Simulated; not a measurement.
**Bands, cutoff and cost in G0W0 for WSeS (2H monolayer (Janus))**

How do accuracy and time trade against each other in G0W0 on WSeS (2H monolayer (Janus))?

Method: G0W0 on PBEsol, plane waves, PAW; PAW set soft_1.

Most raw output is cut from this account.

## (1) The starting structure

The cell holds 3 atoms: 1 W, 1 S and 1 Se. Its edges and angles: a = 3.207 Å, b = 3.207 Å, c = 29.700 Å, α = 90.0°, β = 90.0°, γ = 120.0°. Vacuum lies along c.

The structure was relaxed with PBEsol. The runs that relaxed it are not among those shown. Spin-orbit coupling is left out unless a step names it. The Coulomb interaction is cut off across the vacuum.

## (2) 84 empty bands, screening to 27 eV

G0W0 replaces the xc potential by the self-energy, built once from these orbitals. Only a window of levels is corrected, while the sums run over the empty bands that the input names. This step takes PAW set soft_1 files.

The input, input.yaml:

```yaml
crystal:
  lattice:
    - [3.2071974962, 0.0, 0.0]
    - [-1.6035987481, 2.7775145067, 0.0]
    - [0.0, 0.0, 29.7]
  atoms:
    - { symbol: W, position: [0.3333333333, 0.6666666667, 0.5029145149] }
    - { symbol: S, position: [0.6666666667, 0.3333333333, 0.5545391362] }
    - { symbol: Se, position: [0.6666666667, 0.3333333333, 0.4454608638] }
  periodic: [true, true, false]
kpoints:
  mp_grid: { grid: [6, 6, 1] }
hamiltonian:
  xc: pbesol
  pseudopotentials: { kind: paw, paw: { folder: soft_1 }, xc_functional: pbe }
scf:
  occupations: { method: fixed }
gw:
  n_empty_bands: 84
  ecut_chi: 27.0
  qp_bands: [v2, c2]
  qp_kpoints: band_edges
  screening: { model: contour_deformation }
```

The run is started by

```bash
$ dft run input.yaml --threads 8 --pin off --max-ram 17510MiB --backend cpu --events-out ev --progress --plain --runs-dir out
```

The job ended after 8.6 s (8 threads of AMD EPYC 9B14 (Zen 4), shared host; peak memory 1.2 GiB; 50 s of CPU time).

This step gave:

```yaml
bands_summed: 102
plane_waves_in_the_screening_matrix: 103
q_points_in_the_mesh: 36
g0w0_gap_on_the_mesh: 2.419 eV
k_of_the_valence_top: 0.3333, 0.3333, 0
k_of_the_conduction_bottom: 0.1667, 0.1667, 0
starting_gap_on_the_mesh: 1.825 eV
z_at_the_valence_top: 0.7494
z_at_the_conduction_bottom: 0.7552
least_direct_g0w0_gap_on_the_computed_points: 2.634 eV
```

The gap on the mesh goes from 1.83 eV to 2.42 eV, a correction of +0.59 eV. Between the two edge states, bare exchange in place of the xc potential would open the gap by 4.65 eV, and correlation takes back 4.06 eV.

## (3) 238 empty bands, screening to 54 eV

Another rung: the empty bands reach about as high as the screening cutoff, so the two stay in balance.

Edit input.yaml of step 2 so:

```diff
@@ -18,4 +18,4 @@
 gw:
-  n_empty_bands: 84
-  ecut_chi: 27.0
+  n_empty_bands: 238
+  ecut_chi: 54.0
   qp_bands: [v2, c2]
```

Elapsed: 27 s, on 8 threads; peak memory 3 GiB.

Numbers from this step:

```
bands summed                                 : 256
plane waves in the screening matrix          : 209
q-points in the mesh                         : 36
G0W0 gap on the mesh                         : 2.488 eV
k of the valence top                         : 0.3333, 0.3333, 0
k of the conduction bottom                   : 0.1667, 0.1667, 0
starting gap on the mesh                     : 1.825 eV
Z at the valence top                         : 0.7400
Z at the conduction bottom                   : 0.7469
least direct G0W0 gap on the computed points : 2.628 eV
```

Against the run with 6×6×1 mesh, 84 empty bands, screening to 27 eV, PAW set soft_1 files, the gap moves by +0.07 eV.

## (4) 512 empty bands, screening to 90 eV

Edit input.yaml of step 3 so:

```diff
@@ -17,5 +17,6 @@
   occupations: { method: fixed }
+  convergence: { dr2_threshold: 1.0e-10 }
 gw:
-  n_empty_bands: 238
-  ecut_chi: 54.0
+  n_empty_bands: 512
+  ecut_chi: 90.0
   qp_bands: [v2, c2]
```

Run time: 1.9 min. Hardware: 8 threads; peak memory 7.5 GiB; 14 min of CPU time.

Numbers from this step:

```
bands summed                                 : 530
plane waves in the screening matrix          : 555
G0W0 gap on the mesh                         : 2.515 eV
k of the valence top                         : 0.3333, 0.3333, 0
k of the conduction bottom                   : 0.1667, 0.1667, 0
starting gap on the mesh                     : 1.825 eV
least direct G0W0 gap on the computed points : 2.620 eV
```

Against the run with 6×6×1 mesh, 238 empty bands, screening to 54 eV, PAW set soft_1 files, the gap moves by +0.03 eV.

## (5) 942 empty bands, screening to 135 eV

Edit input.yaml of step 4 so:

```diff
@@ -17,6 +17,5 @@
   occupations: { method: fixed }
-  convergence: { dr2_threshold: 1.0e-10 }
 gw:
-  n_empty_bands: 512
-  ecut_chi: 90.0
+  n_empty_bands: 942
+  ecut_chi: 135.0
   qp_bands: [v2, c2]
```

The job ended after 8.1 min (8 threads; peak memory 15 GiB).

Numbers from this step:

- bands summed: 960
- plane waves in the screening matrix: 855
- G0W0 gap on the mesh: 2.534 eV
- k of the valence top: 0.3333, 0.3333, 0
- k of the conduction bottom: 0.1667, 0.1667, 0
- starting gap on the mesh: 1.825 eV
- least direct G0W0 gap on the computed points: 2.624 eV

Against the run with 6×6×1 mesh, 512 empty bands, screening to 90 eV, PAW set soft_1 files, the gap moves by +0.019 eV.

## (6) Changing the k mesh: 3×3×1 mesh, 238 empty bands, screening to 54 eV, PAW set soft_1 files

Only the mesh changes. It samples the long-range screening, which converges on its own terms. Bands and cutoff differ from the step before, so it is read against an earlier run that matches them.

Edit input.yaml of step 5 so:

```diff
@@ -11,3 +11,3 @@
 kpoints:
-  mp_grid: { grid: [6, 6, 1] }
+  mp_grid: { grid: [3, 3, 1] }
 hamiltonian:
@@ -18,4 +18,4 @@
 gw:
-  n_empty_bands: 942
-  ecut_chi: 135.0
+  n_empty_bands: 238
+  ecut_chi: 54.0
   qp_bands: [v2, c2]
```

Wall time 7.3 s (8 threads); peak memory 1.5 GiB.

Numbers from this step:

| Quantity | Value |
| --- | --- |
| bands summed | 256 |
| plane waves in the screening matrix | 209 |
| G0W0 gap on the mesh | 2.430 eV |
| k of the valence top | 0.3333, 0.3333, 0 |
| k of the conduction bottom | 0.3333, 0.3333, 0 |
| starting gap on the mesh | 1.808 eV |
| least direct G0W0 gap on the computed points | 2.430 eV |

Against the run with 6×6×1 mesh, 238 empty bands, screening to 54 eV, PAW set soft_1 files, the gap moves by −0.06 eV. A band edge is found at another k point on this mesh.

## (7) Changing the k mesh: 9×9×1 mesh, 238 empty bands, screening to 54 eV, PAW set soft_1 files

Edit input.yaml of step 6 so:

```diff
@@ -11,3 +11,3 @@
 kpoints:
-  mp_grid: { grid: [3, 3, 1] }
+  mp_grid: { grid: [9, 9, 1] }
 hamiltonian:
```

Elapsed: 90 s, on 8 threads; peak memory 3.1 GiB.

This step gave:

```yaml
bands_summed: 256
plane_waves_in_the_screening_matrix: 209
g0w0_gap_on_the_mesh: 2.604 eV
k_of_the_valence_top: 0.3333, 0.3333, 0
k_of_the_conduction_bottom: 0.1111, 0.2222, 0
starting_gap_on_the_mesh: 1.831 eV
least_direct_g0w0_gap_on_the_computed_points: 2.645 eV
```

Against the run with 3×3×1 mesh, 238 empty bands, screening to 54 eV, PAW set soft_1 files, the gap moves by +0.17 eV, while the start moved by +0.02 eV. A band edge is found at another k point on this mesh.

## (8) The runs together

Times are wall times on 8 threads of AMD EPYC 9B14 (Zen 4), shared host, good to a factor of about two.

| mesh | files | frequency | bands summed | cutoff (eV) | start (eV) | G0W0 (eV) | time | host memory (GiB) |
| --- | --- | --- | --- | --- | --- | --- | --- | --- |
| 6×6×1 | PAW set soft_1 | contour deformation | 102 | 27 | 1.825 | 2.419 | 8.6 s | 1.2 |
| 6×6×1 | PAW set soft_1 | contour deformation | 256 | 54 | 1.825 | 2.488 | 27 s | 3.0 |
| 6×6×1 | PAW set soft_1 | contour deformation | 530 | 90 | 1.825 | 2.515 | 1.9 min | 7.5 |
| 6×6×1 | PAW set soft_1 | contour deformation | 960 | 135 | 1.825 | 2.534 | 8.1 min | 15 |
| 3×3×1 | PAW set soft_1 | contour deformation | 256 | 54 | 1.808 | 2.430 | 7.3 s | 1.5 |
| 9×9×1 | PAW set soft_1 | contour deformation | 256 | 54 | 1.831 | 2.604 | 90 s | 3.1 |

How the two edges are built up, in eV (the quasiparticle level is the starting level plus Σx plus Σc less Vxc):

| run | edge | start | Σx | Σc | Vxc | Z | QP |
| --- | --- | --- | --- | --- | --- | --- | --- |
| 102 bands | valence top | -5.46 | -18.64 | 1.07 | -18.05 | 0.75 | -4.98 |
| 102 bands | conduction bottom | -3.63 | -13.09 | -2.99 | -17.15 | 0.76 | -2.56 |
| 256 bands | valence top | -5.46 | -18.64 | 0.66 | -18.05 | 0.74 | -5.39 |
| 256 bands | conduction bottom | -3.63 | -13.09 | -3.33 | -17.15 | 0.75 | -2.90 |
| 530 bands | valence top | -5.46 | -18.64 | 0.43 | -18.05 | 0.74 | -5.63 |
| 530 bands | conduction bottom | -3.63 | -13.09 | -3.54 | -17.15 | 0.74 | -3.11 |
| 960 bands | valence top | -5.46 | -18.64 | 0.27 | -18.05 | 0.73 | -5.78 |
| 960 bands | conduction bottom | -3.63 | -13.09 | -3.67 | -17.15 | 0.74 | -3.25 |

## (9) Summary of results

- 102 bands, 27 eV: 2.419 eV
- 256 bands, 54 eV: 2.488 eV
- 530 bands, 90 eV: 2.515 eV
- 960 bands, 135 eV: 2.534 eV
- estimated limit in bands and cutoff: 2.56 eV
- mesh and start: 6×6×1, PBEsol

What this shows: A line in one over the bands through the two highest rungs gives 2.56 eV, +0.02 eV from the top rung; the pair below gives 2.54 eV, in fair agreement. The rungs stand 0.14 eV (102 bands), 0.07 eV (256 bands), 0.04 eV (530 bands) and 0.02 eV (960 bands) from it. From 102 to 960 bands the gap moves by +0.11 eV while the time grows 56-fold. Σc changes by −0.80 eV at the valence top and −0.68 eV at the conduction bottom, so the levels themselves move more than the gap between them. On the 3×3×1 mesh in place of 6×6×1 the gap differs by −0.06 eV, of which −0.02 eV is already in the start. On the 9×9×1 mesh in place of 6×6×1 the gap differs by +0.12 eV, of which +0.01 eV is already in the start. The cheapest rung within 0.1 eV of this estimate is that with 256 bands (27 s). The mesh in the plane is coarse for a sheet; gap and any exciton binding can still move on denser ones. The many-body steps are scalar-relativistic: spin-orbit coupling is not in them.

[Paths, hosts, dates, memory and timing lines, banners, echoed tables and standing remarks are left out of the program output.]

[Logs are printed without paths, hosts, clocks, repeated set-up lines and the standing remarks that a program may print on its own settings, such as how far it seeks lower states.]

[Runs of the session that timed out or met a known fault of the program may be left out.]

[Cells called generated may have been cut or substituted from an entry of the Crystallography Open Database or the Materials Project.]

[Hosts, paths, dates, database ids (printed as entryN), source tags and the programs' standing remarks are cut or masked in the printed files.]
